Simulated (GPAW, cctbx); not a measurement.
## How far are the atoms of trigonal Se from free atoms?

Aim: compute the bonding part of the density of trigonal Se, find which reflections carry it, and see how it biases an ordinary refinement.

The start was typed in with rough parameters and relaxed. All numbers below are calculated.

## 1. Relax the structure

The density hangs on the geometry, so cell and atoms are relaxed first, with the symmetry held. The cutoff is set higher than for the density because stress converges slowly with plane waves.

Settings: GPAW 26.7.0, PBE, 570 eV, 5×5×4 k-points (along the axes of the calculation cell), Fermi–Dirac width 0.05 eV, BFGS to 0.03 eV/Å.

```text
cell
1.0
     4.450000000    0.000000000    0.000000000
    -2.225000000    3.853813047    0.000000000
     0.000000000    0.000000000    5.050000000
Se
3
Direct
0.220000000 0.000000000 0.333333333
0.000000000 0.220000000 0.666666667
0.780000000 0.780000000 0.000000000
```

```console
$ OMP_NUM_THREADS=1 mpirun -n 8 gpaw python run.py > gpaw.log
```

```text
BFGS:    0      -10.458904        0.218956
BFGS:    1      -10.461657        0.144702
BFGS:    2      -10.463946        0.013946
cell  4.4600 4.4600 5.0640  90.00 90.00 120.00
volume 87.235 A^3, largest force 0.002 eV/A, largest stress 0.08 GPa
```

After 2 steps the volume has changed by +0.7 % and the energy by -0.005 eV; the largest stress left is 0.08 GPa. It took 8.3 s on 8 cores of Arm Neoverse V2 (shared host), peak memory 1.3 GiB.

Relaxed structure: P3_121 (no. 152), a = 4.4600 Å, b = 4.4600 Å, c = 5.0640 Å, α = 90.00°, β = 90.00°, γ = 120.00°.

```
atom  mult.       x  y    z
 Se1      3  0.2221  0  1/3
```

## 2. Density and charge transfer

X-rays see the whole electron density, so the PAW density is rebuilt with its core regions. Subtracting spherical free atoms from the same code cancels the cores and leaves the deformation density Δρ, the part due to bonding.

Settings: PBE, 450 eV, 5×5×4 k-points (along the axes of the calculation cell), Fermi–Dirac width 0.05 eV; primitive cell of 3 atoms.

```console
$ OMP_NUM_THREADS=1 mpirun -n 8 gpaw python run.py > gpaw.log
```

```text
|iter:   1|       0s |  -10.525126 | -0.38 |       |
|iter:   2|       0s |  -10.523756 | -2.22 | -1.11 |
|iter:   3|       1s |  -10.452719 | -2.55 | -1.14 |
...
|iter:   6|       2s |  -10.449747c| -5.45 | -2.93 |
|iter:   7|       2s |  -10.449751c| -6.43 | -3.59 |
|iter:   8|       2s |  -10.449751c| -7.46c| -4.43c|
```

```text
grid (48, 48, 50)  electrons 102.000  moved by bonding 0.644 e
deformation density beyond 0.5 A of the nuclei: max 0.122, min -0.149 e/A^3
atom        x       y       z   Voronoi charge  moment
Se1    0.2221  0.0000  0.3333     -0.000       0.00
Se2    0.0000  0.2221  0.6667     -0.000       0.00
Se3    0.7779  0.7779  0.0000      0.001       0.00
mean inner potential of superposed free atoms 11.913 V
total magnetic moment 0.000 muB
```

Deformation density in a plane through the shortest contact of the Se atom at the origin, in 0.01 e/Å³ (clipped at ±99); x from -1.6 to 4.0 Å, y from 2.4 down to -2.4 Å:

```text
  5   7   .   .   3   9   4   1   0  -1  -1  -2  -4  -5  -2   0
  5   7   .   .  -4   2   1   0   0   0   0  -1  -1  -2  -1   0
  2   2  -2  -4   1   3   1   0   0   0   1   1   1   0   0   0
  1   1   4   9   9   4   0   0   0   1   3   5   3   1   0   0
 -1  -1   0   2  -2  -8  -6   0   2   2   6  11   7   1  -1   0
 -1  -4  -7  -9   .  -8 -10   4   6  -3  -1   .   4  -2  -3  -1
 -1  -4  -6   0   .   .  -8   8   8  -8   .   .   0  -6  -4  -1
  0  -2  -2   3   .  -2  -8   4   5  -3  -1   .   1  -4  -3  -1
  0  -1  -1   0  -2  -7  -6  -1   2   2   5   8   4  -1  -1  -1
  0   0  -1  -1  -3  -4  -3  -1   0   1   3   4   2   0  -1   0
  0   0   0   0   0  -1  -1  -1   0   0   1   1   1   0   0   0
  0   0   1   2   2   1   0   0   0   0   0   0   0   0   0   0
  0   1   2   5   6   3   0   0   0   0   0  -1  -1  -1   0   0
```

Atoms in or within 0.15 Å of the plane: Se (0.0, 0.0), Se (-0.6, 2.3), Se (2.4, 0.0) Å. Dots mark points within about 0.45 Å of a nucleus; large values next to them are atomic features.

Along the shortest contact from the Se atom at the map's origin, Se–Se at 2.41 Å, Δρ is +0.10 e/Å³ at the midpoint: a bond charge, the mark of covalency. Point values carry grid noise of about 0.01 e/Å³. The run needed 8 iterations, 4.9 s.

## 3. Structure factors

The Fourier components of Δρ, added to those of the free atoms, give the static X-ray structure factors; the Mott–Bethe relation turns them into the Fourier components V of the potential that fast electrons feel.

```text
static structure factors of the conventional cell: F in electrons, V (Mott-Bethe) in volts
   h  k  l      d  |F| table  |F| free   |F| DFT   change   |V| free  |V| DFT  change %
   1  0  0  3.8625    40.638    40.644    40.648    0.004     4.092    4.089     -0.1
   1  0  1  3.0711    72.344    72.391    72.468    0.077     6.771    6.733     -0.6
   1  0 -1  3.0711    25.152    25.168    25.112   -0.056     2.354    2.382      1.2
   1  1  0  2.2300    44.924    44.941    44.762   -0.179     3.622    3.669      1.3
   1  0  2  2.1176    22.454    22.457    22.676    0.219     1.758    1.706     -2.9
   1  0 -2  2.1176    64.586    64.594    64.694    0.100     5.056    5.033     -0.5
   1  1  1  2.0409    43.657    43.653    43.727    0.074     3.344    3.328     -0.5
   2  0  0  1.9312    21.680    21.670    21.780    0.110     1.605    1.583     -1.3
   2  0  1  1.8045    60.961    60.907    60.710   -0.197     4.321    4.355      0.8
   2  0 -1  1.8045    32.331    32.302    32.213   -0.089     2.292    2.307      0.7
   0  0  3  1.6880    70.264    70.171    70.184    0.013     4.765    4.763     -0.0
   1  1  2  1.6735    40.452    40.397    40.196   -0.200     2.727    2.757      1.1
   1  0  3  1.5467    30.439    30.385    30.143   -0.242     1.946    1.976      1.6
   1  0 -3  1.5467    30.439    30.385    30.302   -0.083     1.946    1.956      0.5
```

The largest X-ray change is -0.24 e on 103, 0.8 % of |F|. For electrons V goes as (Z − F)/g², so a change of F counts against Z − F, which is small at low angle and wherever the atoms' terms cancel: |V| of 102 moves by -2.9 % (1.76 to 1.71 V) against +1.0 % in |F|. The last three rows still change by up to 0.24 e; the table stops while the angles are still low. The tabulated Hartree–Fock atoms differ from the free DFT atoms by up to 0.09 e, so the choice of reference atom matters too.

## 4. The functional ladder

The same geometry is run with other functionals, to see whether the bonding signal is larger than the spread between approximations. Free atoms are LDA for LDA and PBE otherwise; meta-GGAs and hybrids keep PBE cores. Any other changed setting is in the row's label.

| run | ΔF 102 (e) | ΔF 112 (e) | ΔF 201 (e) | moved (e) | time |
| --- | --- | --- | --- | --- | --- |
| PBE | +0.219 | -0.200 | -0.197 | 0.644 | 4.9 s |
| LDA | +0.200 | -0.187 | -0.177 | 0.592 | 4.7 s |
| RPBE | +0.227 | -0.212 | -0.217 | 0.686 | 4.2 s |
| r2SCAN | +0.239 | -0.225 | -0.226 | 0.700 | 22 s |
| PBE 300 eV | +0.219 | -0.200 | -0.198 | 0.641 | 3.5 s |
| PBE 650 eV | +0.219 | -0.200 | -0.197 | 0.642 | 5.2 s |
| PBE 2×2×2 | +0.230 | -0.206 | -0.201 | 0.677 | 2.9 s |
| PBE 150 eV (unsound) | +0.219 | -0.204 | -0.208 | 0.673 | 2.9 s |

At the base's settings ΔF(102) spans +0.200 to +0.239 e, a spread of 18 % of the PBE value; over the three listed reflections the spread is at most 25 %, so sign and size hold across the functionals. The run marked unsound (cutoff far too low) misses ΔF(102) by 0.000 e. Times are from shared hosts.

## 5. Refining ordinary atoms against data with bonding

Routine crystallography fits spherical atoms. To see the bias, intensities are simulated from tabulated atoms plus the DFT change ΔF, so that bonding alone can misfit (5624 reflections of the full sphere, merged to the counts below, to 0.4 Å, 0.5 % proportional noise plus counting noise, assumed isotropic U as listed, Δρ smeared by the mean U) and refined with cctbx over different ranges.

```
                   range  data      R1  GooF  U Se1 (true 0.0096)  largest shift (Å)  Δρ max, min (e/Å³)
                all data   945  0.0051  0.98               0.0096             0.0000         0.17, -0.25
low resolution, d > 0.84    98  0.0027  1.30               0.0095             0.0000         0.10, -0.09
    high order, d < 0.75   802  0.0065  0.93               0.0096             0.0000         0.14, -0.22
```

With all data GooF is 0.98, diluted by the many high-angle data; the misfit shows at low resolution; the top residual peak, near noise level, lies 0.97 Å from Se and 1.54 Å from Se. No U is off by more than 3 s.u. at low resolution.

## 6. Answer

Bonding moves 0.64 e in the primitive cell of trigonal Se and changes the structure factors of the conventional cell in the table above by at most 0.24 e (103, 0.8 %), and among reflections above 2 % of the strongest by up to 1.0 % (102). The shortest bond, Se–Se, has Δρ = +0.10 e/Å³ at its midpoint, a covalent bond charge. At the base's settings ΔF(102) spans +0.200 to +0.239 e, a spread of 18 % of the PBE value; over the three listed reflections the spread is at most 25 %, so sign and size hold across the functionals. With all data GooF is 0.98, diluted by the many high-angle data. Limits: static density, frozen cores, no spin–orbit coupling.

[Outputs are excerpts: Python notices, other lines and further rows are left out; steps that failed or that the build refused (PBEsol, TPSS) are not shown.]

[Logs are printed without paths, hosts, clocks, repeated set-up lines and the standing remarks that a program may print on its own settings, such as how far it seeks lower states.]
